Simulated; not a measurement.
Computed results, one entry a study.

### A ladder of settings on Zr2CO2 MXene, 4 layers (80 atoms)

The cell holds 80 atoms: 16 C, 32 Zr and 32 O. Its edges and angles: a = 6.752 Å, b = 6.752 Å, c = 40.780 Å, α = 90.0°, β = 90.0°, γ = 120.0°. It derives from Zr2CO2 (Zr2CO2 MXene). 4 layers of Zr2CO2 MXene (a = 3.31 A), 2 x 2 cells, biaxial strain +2 %, every second layer slid by 0.667 of a1 + 2 a2; facing atoms 2.84, 2.72, 2.82 A apart; 14 A of vacuum. Regions: layer 1, 20 atoms (4 C, 8 Zr and 8 O); layer 2, 20 atoms (4 C, 8 Zr and 8 O); layer 3, 20 atoms (4 C, 8 Zr and 8 O); layer 4, 20 atoms (4 C, 8 Zr and 8 O). Vacuum lies along c.

```
method                                           : Kohn-Sham DFT, PBE+D3(BJ), PAW (set soft_2), plane waves (and 1 further level or step)
program                                          : unnamed code
settings of one run                              : cutoff 420 eV, 2×2×1 k-mesh, fixed occupations
cost                                             : 7 runs, 20 min in all on 4 threads of Arm Neoverse V2, shared host (the runs of this entry)
notes                                            : The program’s warnings: slots ram shed and xc potential rough in thin density. Filled and empty levels are parted by 0.844 eV (on the run’s k-points); a semilocal functional tends to put such gaps too low. The potential stands 5.41 eV above the highest filled level over the upper face and 5.44 eV under the lower one, a reading of the ionisation potential at this level on the run’s k-points, but a rough one: there is no dipole correction, and the values are taken inside the vacuum, not at the faces. The geometry was built by rule and isn’t relaxed at this level: [rest of the remark cut]
free energy per atom                             : -1952.1263 eV/atom
r.m.s. force component                           : 0.4005 eV/Å
spacing of highest filled and lowest empty level : 0.844 eV
potential in mid-vacuum, over the Fermi level    : 5.424 eV
wall time of the 7 DFT runs                      : 20 min
```

Tightening the reference moves its forces by 0.13 % with a cutoff of 600 eV, 4.5 % with the k-mesh 3×3×1 and 0.46 % with cutting off the images along the normal, so it isn't converged in k-sampling. Of the other numerical variants, cutoff 350 eV (2.8 %) and Γ point alone (44 %) lie over 1 %. The change to functional RPBE+D3(BJ) moves the forces by 505 meV/Å r.m.s. (126 %).

[Logs are printed without paths, hosts, clocks, repeated set-up lines and the standing remarks that a program may print on its own settings, such as how far it seeks lower states.]

[Hosts, paths, dates, database ids (printed as entryN), source tags and the programs' standing remarks are cut or masked in the printed files.]
